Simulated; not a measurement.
# Phonon-limited resistivity of Zn (P6_3/mmc), part 3 of 4

Aim: how strongly do electrons couple to phonons in Zn (P6_3/mmc), and what resistivity does that give?

DFT PBE, scalar-relativistic, plane waves, PAW.

So far, coupling constant λ: step 6 (coupling and resistivity: q 2×2×1, k 8×8×3, scattering …) 0.791. Also log mean phonon energy ħω_log (meV): step 6 6.09. The relaxed cell has a = 2.620, c = 5.204 Å (conventional setting).

### Step 7. Coupling and resistivity: q 3×3×1, k 9×9×4, scattering 18×18×8

The next rung changes the q mesh, which sets the reach of the force constants and couplings; the k mesh of the density and its response; the scattering mesh, which samples the Fermi surface.

input.yaml reads:

```yaml
crystal:
  lattice:
    - [2.6204719222, 0.0, 0.0]
    - [-1.3102359611, 2.2693952545, 0.0]
    - [0.0, 0.0, 5.2037330355]
  atoms:
    - { symbol: Zn, position: [0.3333333333, 0.6666666667, 0.25] }
    - { symbol: Zn, position: [0.6666666667, 0.3333333333, 0.75] }
kpoints:
  mp_grid: { grid: [9, 9, 4] }
hamiltonian:
  xc: pbe
scf:
  occupations: { method: methfessel_paxton, width: 0.2 }
output:
  eigenvalues: true
phonons:
  method: dfpt
  qmesh: [3, 3, 1]
  temperatures: { t_max: 1000, t_step: 50 }
  qpath:
    path:
      - [[0.0, 0.0, 0.0], [0.5, 0.0, 0.0], [0.33333333, 0.33333333, 0.0], [0.0, 0.0, 0.0], [0.0, 0.0, 0.5], [0.5, 0.0, 0.5], [0.33333333, 0.33333333, 0.5], [0.0, 0.0, 0.5]]
      - [[0.5, 0.0, 0.5], [0.5, 0.0, 0.0]]
      - [[0.33333333, 0.33333333, 0.5], [0.33333333, 0.33333333, 0.0]]
    npoints: 10
  electrical_resistivity:
    mesh: [18, 18, 8]
    temperatures: [20.0, 50.0, 80.0, 100.0, 150.0, 200.0, 273.0, 300.0, 400.0, 500.0, 600.0, 800.0]
  superconductivity: { mesh: [18, 18, 8] }
```

Command:

```sh
> dft run input.yaml --threads 4 --pin off --max-ram 10240MiB --backend cpu --events-out ev --progress --plain --runs-dir out
```

Numbers of over 12 decimals in the logs are rounded to 6 here.

The log of the run:

```text
[...]
Crystal: 2 atoms, lattice volume = 30.946 Å³
Basis set: ecut = 420 eV, 623 PW (Γ), exchange–correlation on 36×36×72 points (8 copies of the dense FFT grid, shifted against one another)
Bands: 16, of which v1, the nominal top of the filled ones, is band 12 counted from 1 (11 counted from 0)
Symmetry: 24 space group operations
k-points: 36 of 324
[...]
gaps at the Fermi level over the full bandwidth under μ* = 0.1, 0.971 K: 0.276 to 0.798 meV
[...]
not converged in the mesh (λ, the transition temperature): between neighbouring meshes, the two finest first, λ moves by 3.58 % and the anisotropic transition temperature over the full bandwidth at μ* = 0.13 by 9.07 %; converged means that the two finest part by at most 2.00 % and 5.00 %
  vibrations of 9 cells: unjudged by the run; compare a larger repeat
[...]
[key lines of the parts left out:]
SCF converged after 9 iterations
Free energy (F): -6638.052702 eV
Fermi energy:    10.979950 eV
```

Elapsed: 67 s, on 4 threads of Arm Neoverse V2, shared host; peak memory 0.8 GiB; 4 min of CPU time.

Numbers from this step:

```yaml
zero_point_energy: 0.04207 eV/cell
highest_frequency_solved_or_plainly_interpolated: 213.5 cm⁻¹
debye_temperature_second_moment: 235 K
resistivity_at_300_k: 11.6 μΩ cm, mean of the axes
coupling_constant_lambda: 0.8085
density_of_states_at_the_fermi_level: 0.2145 states/eV a spin and cell
log_mean_phonon_energy_omega_log: 6.625 meV
transport_coupling_constant_lambda_tr: 0.6451, 0.6451, 1.062 (xx, yy, zz)
drude_plasma_energy: 8.15, 8.15, 9.462 eV (xx, yy, zz)
resistivity_times_mean_free_path: 10.38, 10.38, 9.29 × 10⁻¹⁶ Ω m² (xx, yy, zz)
second_moment_phonon_energy_omega: 9.621 meV
coupling_lambda_by_branch: 0.391, 0.26, 0.0327, 0.0387, 0.0378, 0.0487 (branches by rank of frequency)
```

Some states were left unconverged by the eigensolver. By its own test the run is not converged in the mesh. λ = 0.808 and 11.6 μΩ cm at 300 K, against 0.791 and 11.5 in the run with q 2×2×1, k 8×8×3, scattering 12×12×8 (+2.2 % and +1.1 %). The run's own test puts 19 % between its two finest meshes on the component of the resistivity at 300 K that moves most, more than that change.

### Step 8. Electron–phonon run: q 3×3×2, k 12×12×6, scattering 24×24×8

The next rung changes the q mesh, which sets the reach of the force constants and couplings; the k mesh of the density and its response; the scattering mesh, which samples the Fermi surface; the phonon self-energy between the q points, now taken in.

input.yaml, as its differences from that of step 7:

```diff
@@ -9,3 +9,3 @@
 kpoints:
-  mp_grid: { grid: [9, 9, 4] }
+  mp_grid: { grid: [12, 12, 6] }
 hamiltonian:
@@ -18,3 +18,3 @@
   method: dfpt
-  qmesh: [3, 3, 1]
+  qmesh: [3, 3, 2]
   temperatures: { t_max: 1000, t_step: 50 }
@@ -27,4 +27,4 @@
   electrical_resistivity:
-    mesh: [18, 18, 8]
+    mesh: [24, 24, 8]
     temperatures: [20.0, 50.0, 80.0, 100.0, 150.0, 200.0, 273.0, 300.0, 400.0, 500.0, 600.0, 800.0]
-  superconductivity: { mesh: [18, 18, 8] }
+  superconductivity: { mesh: [24, 24, 8] }
```

The log of the run:

```text
[...]
Crystal: 2 atoms, lattice volume = 30.946 Å³
Basis set: ecut = 420 eV, 623 PW (Γ), exchange–correlation on 36×36×72 points (8 copies of the dense FFT grid, shifted against one another)
Bands: 16, of which v1, the nominal top of the filled ones, is band 12 counted from 1 (11 counted from 0)
Symmetry: 24 space group operations
k-points: 76 of 864
[...]
0.13      3.406         3.583         3.160         3.160         3.566         3.566          3.566
      0.14      3.179         3.337         2.920         2.921         3.336         3.336          3.336
      0.16      2.741         2.865         2.474         2.474         2.905         2.905          2.905
      0.20      1.940         2.015         1.710         1.710         2.159         2.158          2.159
[...]
vibrations of 18 cells: unjudged by the run; compare a larger repeat
[...]
[key lines of the parts left out:]
SCF converged after 9 iterations
Free energy (F): -6638.074799 eV
Fermi energy:    10.635185 eV
```

Wall time 7.2 min (4 threads); peak memory 5.2 GiB.

Numbers from this step:

```yaml
zero_point_energy: 0.04341 eV/cell
highest_frequency_solved_or_plainly_interpolated: 221.7 cm⁻¹
debye_temperature_second_moment: 243 K
resistivity_at_300_k: 12.44 μΩ cm, mean of the axes
coupling_constant_lambda: 0.8644
density_of_states_at_the_fermi_level: 0.2198 states/eV a spin and cell
log_mean_phonon_energy_omega_log: 6.511 meV
transport_coupling_constant_lambda_tr: 0.6937, 0.6937, 1.203 (xx, yy, zz)
drude_plasma_energy: 8.347, 8.347, 9.493 eV (xx, yy, zz)
resistivity_times_mean_free_path: 9.882, 9.882, 9.17 × 10⁻¹⁶ Ω m² (xx, yy, zz)
second_moment_phonon_energy_omega: 9.696 meV
coupling_lambda_by_branch: 0.402, 0.293, 0.0392, 0.0325, 0.0461, 0.0512 (branches by rank of frequency)
```

Solved on the 3×3×2 mesh alone; all other wavevectors are interpolated. The phonon branches at the labelled points (cm⁻¹):

```
    point  branch 1  branch 2  branch 3  branch 4  branch 5  branch 6
        Γ         0         0         0        59        59       118
  halfway        33        90        95        97       157       158
        M        50        53       121       121       213       220
  halfway        44        48       144       146       204       211
        K        40        40       177       183       183       188
  halfway        34        87       108       113       167       170
        Γ         0         0         0        59        59       118
  halfway        27        27        44        57        57       108
        A        47        47        47        47        82        82
  halfway        62        62        93        93       163       163
        L        48        48       119       119       221       221
  halfway        44        44       144       144       211       211
        H        40        40       183       183       185       185
  halfway        59        59       110       110       173       173
        A        47        47        47        47        82        82
jump to L        48        48       119       119       221       221
  halfway        48        51       120       120       216       221
        M        50        53       121       121       213       220
jump to H        40        40       183       183       185       185
  halfway        40        40       179       184       184       187
        K        40        40       177       183       183       188
```

The phonon branches as a text plot (rows in cm⁻¹):

```
    217 |       ***                       ****            ****
    208 |      ** **                     *    *
    199 |     *     *  **                      * ***
    189 |     *      *****                      *   *         ***
    180 |            **  *              *       *             ***
    171 |            *    *                    * *
    162 |    *      *  *               *
    152 |    *         *                      *   *  *
    143 |          *    *  *          *            *
    134 |   *     *                          *
    125 |       **       *  *               *       * *     **
    115 |***  **          * *****    *   ***              **
    106 |  ** *           * *    *      *
     97 |    *             * *    * *  *             * *
     88 | * **            ***                           *
     79 |  ** *          *   *     *  *               *  *
     69 |**    *            ***   * ***               **
     60 |* *    *       *     ****  *  **            * **
     51 |        ***   *     *    **     ****      **   ******
     42 | *   ***  ******     *  **          ******           ***
     32 |*  **           ***
     23 |* *                * * **
     14 | *                  *  *
      5 |*                    **
         Γ       M    K        Γ   A       L    H       A|L M|H K
```

The run reports squared frequencies that differ by up to 28 % between the solve mesh and the fine mesh. By its own test the run is not converged in the mesh. λ = 0.864 and 12.4 μΩ cm at 300 K, against 0.808 and 11.6 in the run with q 3×3×1, k 9×9×4, scattering 18×18×8 (+6.9 % and +7.2 %). By the run's own test λ moves by 9 % between its two finest scattering meshes.

### Step 9. Cost and result by level

Times are for 4 threads of Arm Neoverse V2, shared host. Results by setting:

```
no.                                     run  resistivity at 300 K (μΩ cm, mean of the axes)  coupling constant λ  log mean phonon energy ħω_log (meV)     time  memory (GiB)
  1    q 2×2×1, k 8×8×3, scattering 12×12×8                                           11.47               0.7912                                6.095     35 s          0.55
  2    q 3×3×1, k 9×9×4, scattering 18×18×8                                            11.6               0.8085                                6.625     67 s          0.80
  3  q 3×3×2, k 12×12×6, scattering 24×24×8                                           12.44               0.8644                                6.511  7.2 min           5.2
```

The runs together, line α²F. The Eliashberg function α²F, α²F by phonon energy; read off at these points:

```
phonon energy (meV)  q 2×2×1, k 8×8×3, scattering 12×12×8  q 3×3×1, k 9×9×4, scattering 18×18×8  q 3×3×2, k 12×12×6, scattering 24×24×8
                1.0                               0.00145                                4.1e-4                                  1.0e-4
                2.0                                0.0154                               0.00502                                 0.00190
                3.0                                0.0413                                0.0184                                  0.0109
                4.0                                 0.118                                 0.408                                   0.644
                4.2                                 0.508                                 0.628                                   0.607
                4.5                                 0.848                                 0.587                                   0.568
                5.0                                 0.490                                 0.499                                   0.500
                6.0                                 0.362                                 0.334                                   0.306
                7.0                                 0.235                                 0.222                                   0.242
                8.0                                 0.179                                 0.172                                   0.189
                9.0                                 0.125                                 0.138                                   0.160
               10.0                                0.0467                                 0.110                                  0.0984
               11.0                                0.0412                                0.0573                                  0.0473
               12.0                                0.0278                                0.0462                                  0.0439
               13.0                                0.0280                                0.0383                                  0.0450
               14.0                                0.0298                                0.0600                                  0.0590
               15.0                                0.0415                                0.0779                                  0.0636
               16.0                                0.0395                                0.0845                                  0.0820
               17.0                                0.0456                                0.0908                                  0.0849
               18.0                                0.0508                                0.0940                                  0.0836
               19.0                                0.0520                                0.0868                                  0.0821
               20.0                                0.0550                                0.0691                                  0.0780
               21.0                                0.0488                                0.0431                                  0.0635
               22.0                                0.0494                                0.0655                                  0.0492
               23.0                                0.0449                                 0.175                                  0.0689
               23.4                                0.0453                                 0.250                                  0.0933
               24.0                                0.0854                                 0.158                                   0.153
               24.7                                 0.139                                 0.115                                   0.278
               25.0                                 0.227                                 0.105                                   0.212
               25.1                                 0.247                                 0.102                                   0.187
               26.0                                 0.126                                0.0510                                   0.118
               27.0                                0.0743                                     -                                  0.0628
```

[end of part 3 of 4]

[Logs are printed without paths, hosts, clocks, repeated set-up lines and the standing remarks that a program may print on its own settings, such as how far it seeks lower states.]

[Hosts, paths, dates, database ids (printed as entryN), source tags and the programs' standing remarks are cut or masked in the printed files.]
